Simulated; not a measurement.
# SiC/GaN/TiB2: a contact from a semiconductor to a metal, part 2 of 3

Aim: where the metal's Fermi level sits in the semiconductor's gap in SiC/GaN/TiB2, and what the stack passes. The semiconductor is SiC zinc blende(111), undoped, with its far face capped by hydrogen, and the metal is TiB2 AlB2(0001), with GaN zinc blende(111) between them (whole bilayers). After relaxation the nearest pair at the metal is Ti–Ga at 2.99 Å, at a slant. The common net has a side of 3.097 Å, which strains the semiconductor by +0.0 %, the layer between by -3.7 % and the metal by +2.2 %, against typed lattice constants near PBE's. The first steps treat the bulk crystals alone.

PBE DFT, plane waves, PAW files (the session's first sound run).

So far, channels of the lower lead: step 5 (the contact's transmission, atomic planes in the barrier 4 …) 0.0278.

### 6. T(E) from the semiconductor into the metal, atomic planes in the barrier 6, gap between the electrodes 10.39 Å

System of this step: SiC/GaN/TiB2. The cell holds 39 atoms: 7 C, 7 Si, 3 N, 3 Ga, 6 Ti, 12 B and 1 H. Its edges and angles: a = 3.097 Å, b = 3.097 Å, c = 58.763 Å, α = 90.0°, β = 90.0°, γ = 120.0°. Regions: left electrode, 14 atoms (7 C and 7 Si); barrier, 6 atoms (3 N and 3 Ga); right electrode, 18 atoms (6 Ti and 12 B). Vacuum lies along c.

A thicker layer between them.

File input.yaml:

```yaml
crystal:
  lattice:
    - [3.097, 0.0, 0.0]
    - [-1.5485, 2.6820806755, 0.0]
    - [0.0, 0.0, 58.7634726693]
  atoms:
    - { symbol: C, position: [0.66666667, 0.33333333, 0.1378407305] }
    - { symbol: Si, position: [0.0, 0.0, 0.1485975716] }
    - { symbol: C, position: [0.0, 0.0, 0.1808720953] }
    - { symbol: Si, position: [0.33333333, 0.66666667, 0.1916289364] }
    - { symbol: C, position: [0.33333333, 0.66666667, 0.2239034602] }
    - { symbol: Si, position: [0.66666667, 0.33333333, 0.2346603012] }
    - { symbol: C, position: [0.66666667, 0.33333333, 0.266934825] }
    - { symbol: Si, position: [0.0, 0.0, 0.277691666] }
    - { symbol: C, position: [0.0, 0.0, 0.3099661898] }
    - { symbol: Si, position: [0.33333333, 0.66666667, 0.3207230309] }
    - { symbol: C, position: [0.33333333, 0.66666667, 0.3529975546] }
    - { symbol: Si, position: [0.66666667, 0.33333333, 0.3637543957] }
    - { symbol: C, position: [0.66666667, 0.33333333, 0.396256336] }
    - { symbol: Si, position: [0.0, 0.0, 0.4065218061] }
    - { symbol: "N", position: [0.0, 0.0, 0.4368133987] }
    - { symbol: Ga, position: [0.33333333, 0.66666667, 0.4502693057] }
    - { symbol: "N", position: [0.33333333, 0.66666667, 0.4825042474] }
    - { symbol: Ga, position: [0.66666667, 0.33333333, 0.4958320564] }
    - { symbol: "N", position: [0.66666667, 0.33333333, 0.5281746385] }
    - { symbol: Ga, position: [0.0, 0.0, 0.5425730789] }
    - { symbol: Ti, position: [0.33333333, 0.66666667, 0.5833439561] }
    - { symbol: B, position: [0.66666667, 0.33333333, 0.6088811484] }
    - { symbol: B, position: [0.0, 0.0, 0.6090922678] }
    - { symbol: Ti, position: [0.33333333, 0.66666667, 0.6363119608] }
    - { symbol: B, position: [0.66666667, 0.33333333, 0.6634860075] }
    - { symbol: B, position: [0.0, 0.0, 0.6634860075] }
    - { symbol: Ti, position: [0.33333333, 0.66666667, 0.6906600542] }
    - { symbol: B, position: [0.66666667, 0.33333333, 0.7178341009] }
    - { symbol: B, position: [0.0, 0.0, 0.7178341009] }
    - { symbol: Ti, position: [0.33333333, 0.66666667, 0.7450081476] }
    - { symbol: B, position: [0.66666667, 0.33333333, 0.7721821943] }
    - { symbol: B, position: [0.0, 0.0, 0.7721821943] }
    - { symbol: Ti, position: [0.33333333, 0.66666667, 0.799356241] }
    - { symbol: B, position: [0.66666667, 0.33333333, 0.8265302877] }
    - { symbol: B, position: [0.0, 0.0, 0.8265302877] }
    - { symbol: Ti, position: [0.33333333, 0.66666667, 0.8537043344] }
    - { symbol: B, position: [0.66666667, 0.33333333, 0.880878381] }
    - { symbol: B, position: [0.0, 0.0, 0.880878381] }
    - { symbol: H, position: [0.66666667, 0.33333333, 0.119121619] }
kpoints:
  mp_grid: { grid: [12, 12, 1] }
scf:
  occupations: { method: fermi_dirac, width: 0.1 }
  max_iter: 150
hamiltonian:
  xc: pbe
efield:
  axis: 3
  dipole_correction: true
output:
  transmission:
    kmesh: [18, 18]
    e_range: [-2.5, 2.5]
    de: 0.05
    leads: [[5, 7], [29, 32]]
  dos: { projected: true, e_range: [-6, 5], de: 0.05 }
  write_potential: true
  write_density: true
  volumetric_format: npy
```

Launch:

```sh
> dft run input.yaml --threads 4 --pin off --max-ram 16384MiB --backend cpu --events-out ev --progress --plain --runs-dir out
```

Run time: 3.5 min. Hardware: 4 threads of Arm Neoverse V2, shared host; peak memory 2.8 GiB.

This step gave:

| Item | Value |
| --- | --- |
| free energy | -35614.3388 eV |
| Fermi energy | 8.648 eV |
| potential step in the lower lead | 121.8 meV |
| potential step in the upper lead | 112.4 meV |

One spin. Transmission, zone mean against energy, zero at the Fermi level:

```csv
energy (eV),"transmission, zone mean"
-2.400,0.00408
-2.200,0.00132
-2.000,9.0e-4
-1.800,0.00527
-1.600,0.00461
-1.400,0
-1.200,0
-1.000,0
-0.800,0
-0.600,0
-0.400,0
-0.200,0
0.000,0
0.200,0
0.400,0
0.600,5.3e-4
0.700,0.0181
0.800,0.00195
0.950,0.0144
1.000,0.00623
1.200,0.00299
1.400,0.00254
1.600,0.00390
1.800,0.00870
2.000,0.0170
2.200,0.0396
2.400,0.0761
```

One spin. The open channels, zone mean by energy, zero at the Fermi level:

| energy (eV) | lower lead | upper lead |
| --- | --- | --- |
| -2.400 | 0.769 | 0.883 |
| -2.200 | 0.620 | 0.790 |
| -2.000 | 0.435 | 0.781 |
| -1.800 | 0.287 | 0.725 |
| -1.600 | 0.0648 | 0.744 |
| -1.400 | 0 | 0.880 |
| -1.200 | 0 | 0.843 |
| -1.000 | 0 | 0.731 |
| -0.800 | 0 | 0.676 |
| -0.600 | 0 | 0.639 |
| -0.400 | 0 | 0.299 |
| -0.200 | 0 | 0.269 |
| 0.000 | 0.0278 | 0.194 |
| 0.200 | 0.0648 | 0.509 |
| 0.400 | 0.120 | 0.694 |
| 0.600 | 0.176 | 0.830 |
| 0.800 | 0.213 | 0.960 |
| 1.000 | 0.306 | 1.03 |
| 1.200 | 0.343 | 1.20 |
| 1.400 | 0.361 | 1.41 |
| 1.600 | 0.472 | 1.54 |
| 1.800 | 0.565 | 1.64 |
| 2.000 | 0.602 | 1.85 |
| 2.200 | 0.639 | 2.02 |
| 2.400 | 0.843 | 1.98 |

Projected DOS an atom over height of the atomic layer and energy from the Fermi level. Layers: H C Si C Si C Si C Si C Si C Si C Si N Ga N Ga N Ga Ti B2 Ti B2 Ti B2 Ti B2 Ti B2 Ti B2; projections on atoms miss part of the total, and the computed bands can run out at the top of the range; a column is the mean of 3 neighbouring layers, the last of those left over.

Ten even steps from '0' (0.00 states/eV) to '9' (1.89 states/eV), each cell a mean:
```
11111111121
11111112231
11111114232
11211116245
00011118595
00000106584
00001004352
00000004231
00000005120
00000002011
00000001012
00000002111
00000023122
00000023122
11110122122
13221112332
13231212222
13232321222
13232321211
13232311111
12122311111
11122201101
```
Columns: height of the atomic layer (Å) from 7.94 to 50.2 (not evenly spaced); rows upwards: energy from the Fermi level (eV) from -6 to 5.

The semiconductor's channels close between -1.55 and -0.15 eV. In the worse lead the potential repeats within 122 meV, which the program flags as too much for a lead, so a field runs through the lead, as a polar stacking gives, or the lead is short. At one or more of this run's solves the program warned of density in the dipole ramp over its bound, where dipole, forces and levels can be off.

### 7. T(E) from the semiconductor into the metal, atomic planes in the barrier 8, gap between the electrodes 13.07 Å

System of this step: SiC/GaN/TiB2. The cell holds 41 atoms: 7 C, 7 Si, 4 N, 4 Ga, 6 Ti, 12 B and 1 H. Cell: a = 3.097 Å, b = 3.097 Å, c = 61.447 Å, α = 90.0°, β = 90.0°, γ = 120.0°. Regions: left electrode, 14 atoms (7 C and 7 Si); barrier, 8 atoms (4 N and 4 Ga); right electrode, 18 atoms (6 Ti and 12 B). Vacuum lies along c.

File input.yaml:

```yaml
crystal:
  lattice:
    - [3.097, 0.0, 0.0]
    - [-1.5485, 2.6820806755, 0.0]
    - [0.0, 0.0, 61.447223446]
  atoms:
    - { symbol: C, position: [0.66666667, 0.33333333, 0.1318204395] }
    - { symbol: Si, position: [0.0, 0.0, 0.1421074679] }
    - { symbol: C, position: [0.0, 0.0, 0.1729723791] }
    - { symbol: Si, position: [0.33333333, 0.66666667, 0.1832594076] }
    - { symbol: C, position: [0.33333333, 0.66666667, 0.2141243188] }
    - { symbol: Si, position: [0.66666667, 0.33333333, 0.2244113472] }
    - { symbol: C, position: [0.66666667, 0.33333333, 0.2552762584] }
    - { symbol: Si, position: [0.0, 0.0, 0.2655632869] }
    - { symbol: C, position: [0.0, 0.0, 0.2964281981] }
    - { symbol: Si, position: [0.33333333, 0.66666667, 0.3067152265] }
    - { symbol: C, position: [0.33333333, 0.66666667, 0.3375801377] }
    - { symbol: Si, position: [0.66666667, 0.33333333, 0.3478671662] }
    - { symbol: C, position: [0.66666667, 0.33333333, 0.3789495613] }
    - { symbol: Si, position: [0.0, 0.0, 0.3887666798] }
    - { symbol: "N", position: [0.0, 0.0, 0.4177352658] }
    - { symbol: Ga, position: [0.33333333, 0.66666667, 0.4306034765] }
    - { symbol: "N", position: [0.33333333, 0.66666667, 0.4614305344] }
    - { symbol: Ga, position: [0.66666667, 0.33333333, 0.474176242] }
    - { symbol: "N", position: [0.66666667, 0.33333333, 0.505106239] }
    - { symbol: Ga, position: [0.0, 0.0, 0.5178519465] }
    - { symbol: "N", position: [0.0, 0.0, 0.5487819435] }
    - { symbol: Ga, position: [0.33333333, 0.66666667, 0.562551522] }
    - { symbol: Ti, position: [0.66666667, 0.33333333, 0.6015417024] }
    - { symbol: B, position: [0.0, 0.0, 0.6259635398] }
    - { symbol: B, position: [0.33333333, 0.66666667, 0.6261654385] }
    - { symbol: Ti, position: [0.66666667, 0.33333333, 0.6521962922] }
    - { symbol: B, position: [0.0, 0.0, 0.6781834932] }
    - { symbol: B, position: [0.33333333, 0.66666667, 0.6781834932] }
    - { symbol: Ti, position: [0.66666667, 0.33333333, 0.7041706943] }
    - { symbol: B, position: [0.0, 0.0, 0.7301578953] }
    - { symbol: B, position: [0.33333333, 0.66666667, 0.7301578953] }
    - { symbol: Ti, position: [0.66666667, 0.33333333, 0.7561450964] }
    - { symbol: B, position: [0.0, 0.0, 0.7821322975] }
    - { symbol: B, position: [0.33333333, 0.66666667, 0.7821322975] }
    - { symbol: Ti, position: [0.66666667, 0.33333333, 0.8081194985] }
    - { symbol: B, position: [0.0, 0.0, 0.8341066996] }
    - { symbol: B, position: [0.33333333, 0.66666667, 0.8341066996] }
    - { symbol: Ti, position: [0.66666667, 0.33333333, 0.8600939006] }
    - { symbol: B, position: [0.0, 0.0, 0.8860811017] }
    - { symbol: B, position: [0.33333333, 0.66666667, 0.8860811017] }
    - { symbol: H, position: [0.66666667, 0.33333333, 0.1139188983] }
kpoints:
  mp_grid: { grid: [12, 12, 1] }
scf:
  occupations: { method: fermi_dirac, width: 0.1 }
  max_iter: 150
hamiltonian:
  xc: pbe
efield:
  axis: 3
  dipole_correction: true
output:
  transmission:
    kmesh: [18, 18]
    e_range: [-2.5, 2.5]
    de: 0.05
    leads: [[5, 7], [31, 34]]
  dos: { projected: true, e_range: [-6, 5], de: 0.05 }
  write_potential: true
  write_density: true
  volumetric_format: npy
```

Run time: 3.7 min. Hardware: 4 threads; peak memory 3.1 GiB.

One spin. Transmission, zone mean against energy, zero at the Fermi level:

| energy (eV) | transmission, zone mean |
| --- | --- |
| -2.400 | 0.00833 |
| -2.300 | 0.00679 |
| -2.200 | 6.3e-4 |
| -2.000 | 0.00102 |
| -1.800 | 5.9e-4 |
| -1.600 | 4.0e-4 |
| -1.400 | 0 |
| -1.200 | 0 |
| -1.000 | 0 |
| -0.800 | 0 |
| -0.600 | 0 |
| -0.400 | 0 |
| -0.200 | 0 |
| 0.000 | 0 |
| 0.200 | 0 |
| 0.400 | 0 |
| 0.600 | 5.3e-5 |
| 0.750 | 0.0423 |
| 0.800 | 0.00183 |
| 1.000 | 0.00187 |
| 1.200 | 8.2e-4 |
| 1.400 | 9.6e-4 |
| 1.600 | 0.00143 |
| 1.800 | 0.00371 |
| 2.000 | 0.0166 |
| 2.200 | 0.0353 |
| 2.350 | 0.0460 |
| 2.400 | 0.0417 |

The semiconductor's channels close between -1.55 and -0.15 eV. In the worse lead the potential repeats within 129 meV, which the program flags as too much for a lead, so a field runs through the lead, as a polar stacking gives, or the lead is short. At one or more of this run's solves the program warned of density in the dipole ramp over its bound, where dipole, forces and levels can be off.

### 8. Comparing the runs

Times are for 4 threads of Arm Neoverse V2, shared host. The runs compared:

```
no.  gap between the electrodes (Å)  potential step in the lower lead (meV)     time  memory (GiB)
  1                            7.71                                    91.1  3.2 min           2.5
  2                           10.39                                   121.8  3.5 min           2.8
  3                           13.07                                   129.3  3.7 min           3.1
```

The runs together. Table of transmission, zone mean by energy, zero at the Fermi level:

```
energy (eV)     7.71    10.39    13.07
     -2.400   0.0117  0.00408  0.00833
     -2.200  0.00802  0.00132   6.3e-4
     -2.000  0.00583   9.0e-4  0.00102
     -1.800   0.0122  0.00527   5.9e-4
     -1.650   0.0226  0.00446   6.5e-4
     -1.600   0.0143  0.00461   4.0e-4
     -1.400        0        0        0
     -1.200        0        0        0
     -1.000        0        0        0
     -0.800        0        0        0
     -0.600        0        0        0
     -0.400        0        0        0
     -0.200        0        0        0
      0.000        0        0        0
      0.200        0        0        0
      0.400        0        0        0
      0.600  0.00120   5.3e-4   5.3e-5
      0.700  0.00343   0.0181  0.00167
      0.750  0.00272  0.00691   0.0423
      0.800  0.00186  0.00195  0.00183
      1.000  0.00858  0.00623  0.00187
      1.200  0.00754  0.00299   8.2e-4
      1.400  0.00708  0.00254   9.6e-4
      1.600   0.0140  0.00390  0.00143
      1.800   0.0210  0.00870  0.00371
      2.000   0.0344   0.0170   0.0166
      2.200   0.0484   0.0396   0.0353
      2.350   0.0708   0.0722   0.0460
      2.400   0.0848   0.0761   0.0417
```

### 9. The first cell with another functional

This step: PBEsol DFT, plane waves, PAW files; ballistic transmission by layer matching between semi-infinite leads.

System of this step: SiC/GaN/TiB2. The cell holds 37 atoms: 7 C, 7 Si, 2 N, 2 Ga, 6 Ti, 12 B and 1 H. Its edges and angles: a = 3.097 Å, b = 3.097 Å, c = 56.080 Å, α = 90.0°, β = 90.0°, γ = 120.0°. Regions: left electrode, 14 atoms (7 C and 7 Si); barrier, 4 atoms (2 N and 2 Ga); right electrode, 18 atoms (6 Ti and 12 B). Vacuum lies along c.

The first cell is run again with another functional of like gap, which tests the alignment more than the gap.

File input.yaml:

```yaml
crystal:
  lattice:
    - [3.097, 0.0, 0.0]
    - [-1.5485, 2.6820806755, 0.0]
    - [0.0, 0.0, 56.0797218926]
  atoms:
    - { symbol: C, position: [0.66666667, 0.33333333, 0.1444372355] }
    - { symbol: Si, position: [0.0, 0.0, 0.1557088559] }
    - { symbol: C, position: [0.0, 0.0, 0.1895279091] }
    - { symbol: Si, position: [0.33333333, 0.66666667, 0.2007995294] }
    - { symbol: C, position: [0.33333333, 0.66666667, 0.2346185826] }
    - { symbol: Si, position: [0.66666667, 0.33333333, 0.2458902029] }
    - { symbol: C, position: [0.66666667, 0.33333333, 0.2797092561] }
    - { symbol: Si, position: [0.0, 0.0, 0.2909808765] }
    - { symbol: C, position: [0.0, 0.0, 0.3247999296] }
    - { symbol: Si, position: [0.33333333, 0.66666667, 0.33607155] }
    - { symbol: C, position: [0.33333333, 0.66666667, 0.3698906031] }
    - { symbol: Si, position: [0.66666667, 0.33333333, 0.3811622235] }
    - { symbol: C, position: [0.66666667, 0.33333333, 0.4152195764] }
    - { symbol: Si, position: [0.0, 0.0, 0.4259763108] }
    - { symbol: "N", position: [0.0, 0.0, 0.4577175377] }
    - { symbol: Ga, position: [0.33333333, 0.66666667, 0.4718173904] }
    - { symbol: "N", position: [0.33333333, 0.66666667, 0.5055949673] }
    - { symbol: Ga, position: [0.66666667, 0.33333333, 0.5206824594] }
    - { symbol: Ti, position: [0.0, 0.0, 0.5634044674] }
    - { symbol: B, position: [0.33333333, 0.66666667, 0.5901637674] }
    - { symbol: B, position: [0.66666667, 0.33333333, 0.5903849902] }
    - { symbol: Ti, position: [0.0, 0.0, 0.6189073086] }
    - { symbol: B, position: [0.33333333, 0.66666667, 0.6473817963] }
    - { symbol: B, position: [0.66666667, 0.33333333, 0.6473817963] }
    - { symbol: Ti, position: [0.0, 0.0, 0.6758562839] }
    - { symbol: B, position: [0.33333333, 0.66666667, 0.7043307716] }
    - { symbol: B, position: [0.66666667, 0.33333333, 0.7043307716] }
    - { symbol: Ti, position: [0.0, 0.0, 0.7328052593] }
    - { symbol: B, position: [0.33333333, 0.66666667, 0.761279747] }
    - { symbol: B, position: [0.66666667, 0.33333333, 0.761279747] }
    - { symbol: Ti, position: [0.0, 0.0, 0.7897542346] }
    - { symbol: B, position: [0.33333333, 0.66666667, 0.8182287223] }
    - { symbol: B, position: [0.66666667, 0.33333333, 0.8182287223] }
    - { symbol: Ti, position: [0.0, 0.0, 0.84670321] }
    - { symbol: B, position: [0.33333333, 0.66666667, 0.8751776977] }
    - { symbol: B, position: [0.66666667, 0.33333333, 0.8751776977] }
    - { symbol: H, position: [0.66666667, 0.33333333, 0.1248223023] }
kpoints:
  mp_grid: { grid: [12, 12, 1] }
scf:
  occupations: { method: fermi_dirac, width: 0.1 }
  max_iter: 150
hamiltonian:
  xc: pbesol
efield:
  axis: 3
  dipole_correction: true
output:
  transmission:
    kmesh: [18, 18]
    e_range: [-2.5, 2.5]
    de: 0.05
    leads: [[5, 7], [27, 30]]
  dos: { projected: true, e_range: [-6, 5], de: 0.05 }
  write_potential: true
  write_density: true
  volumetric_format: npy
```

The job ended after 3.3 min (4 threads; peak memory 2.5 GiB).

Numbers from this step:

| Item | Value |
| --- | --- |
| free energy | -31034.1489 eV |
| Fermi energy | 8.336 eV |
| potential step in the lower lead | 93.1 meV |
| potential step in the upper lead | 113.3 meV |

One spin. Transmission, zone mean against energy, zero at the Fermi level:

```
energy (eV)  transmission, zone mean
     -2.400                   0.0128
     -2.200                  0.00941
     -2.000                  0.00677
     -1.800                   0.0118
     -1.600                   0.0291
     -1.400                   2.4e-4
     -1.200                        0
     -1.000                        0
     -0.800                        0
     -0.600                        0
     -0.400                        0
     -0.200                        0
      0.000                        0
      0.200                        0
      0.400                        0
      0.600                   7.2e-4
      0.800                  0.00194
      1.000                  0.00948
      1.200                  0.00720
      1.400                  0.00788
      1.600                   0.0145
      1.800                   0.0220
      2.000                   0.0366
      2.200                   0.0503
      2.400                   0.0925
```

One spin. Open channels, zone mean against energy, zero at the Fermi level:

```
energy (eV)  lower lead  upper lead
      -2.50        1.13        1.05
      -2.35       0.972       0.901
      -2.25       0.769       0.846
      -2.10       0.620       0.744
      -1.95       0.472       0.670
      -1.80       0.380       0.744
      -1.70       0.287       0.799
      -1.55       0.157       0.799
      -1.40     0.00926       0.880
      -1.30           0       0.824
      -1.15           0       0.843
      -1.00           0       0.657
      -0.90           0       0.639
      -0.75           0       0.620
      -0.60           0       0.639
      -0.45           0       0.448
      -0.35           0       0.262
      -0.20           0       0.269
      -0.05     0.00926       0.176
       0.00      0.0278       0.194
       0.05      0.0278       0.269
       0.20      0.0648       0.472
       0.35       0.120       0.565
       0.45       0.120       0.639
       0.60       0.176       0.830
       0.75       0.176       0.960
       0.90       0.213        1.02
       1.00       0.306        1.03
       1.15       0.306        1.11
       1.30       0.343        1.26
       1.40       0.361        1.37
       1.55       0.472        1.41
       1.70       0.528        1.48
       1.80       0.528        1.59
       1.95       0.602        1.78
       2.10       0.639        1.94
       2.25       0.639        2.03
       2.35       0.806        1.90
       2.50       0.898        1.94
```

Projected DOS an atom over height of the atomic layer and energy from the Fermi level. Layers: H C Si C Si C Si C Si C Si C Si C Si N Ga N Ga Ti B2 Ti B2 Ti B2 Ti B2 Ti B2 Ti B2; projections on atoms miss part of the total, and the computed bands can run out at the top of the range; a column is the mean of 2 neighbouring layers, the last of those left over.

Ten even steps from '0' (0.00 states/eV) to '9' (1.54 states/eV), each cell a mean:
```
0211111122222221
1211222112233320
1221112225433430
1112222127645491
0110111116999991
0000000104687761
0000000004455530
0000000005333320
0000000007222110
0000000004111111
0000000002111124
0000000003211112
0000000015222223
1111000035222222
1222211022222333
2333332121444432
2333333221333332
2433333331222222
2333333331222221
2233333331222221
2222222310111111
2222222311111111
```
Columns: height of the atomic layer (Å) from 7.55 to 49.1 (not evenly spaced); rows upwards: energy from the Fermi level (eV) from -6 to 5.

The semiconductor's channels close between -1.40 and -0.10 eV. In the worse lead the potential repeats within 113 meV, which the program flags as too much for a lead, so the metal lead, which has this step, is on the short side. At one or more of this run's solves the program warned of density in the dipole ramp over its bound, where dipole, forces and levels can be off.

(Continued in part 3 of 3.)

[Logs are printed without paths, hosts, clocks, repeated set-up lines and the standing remarks that a program may print on its own settings, such as how far it seeks lower states.]

[Hosts, paths, dates, database ids (printed as entryN), source tags and the programs' standing remarks are cut or masked in the printed files.]
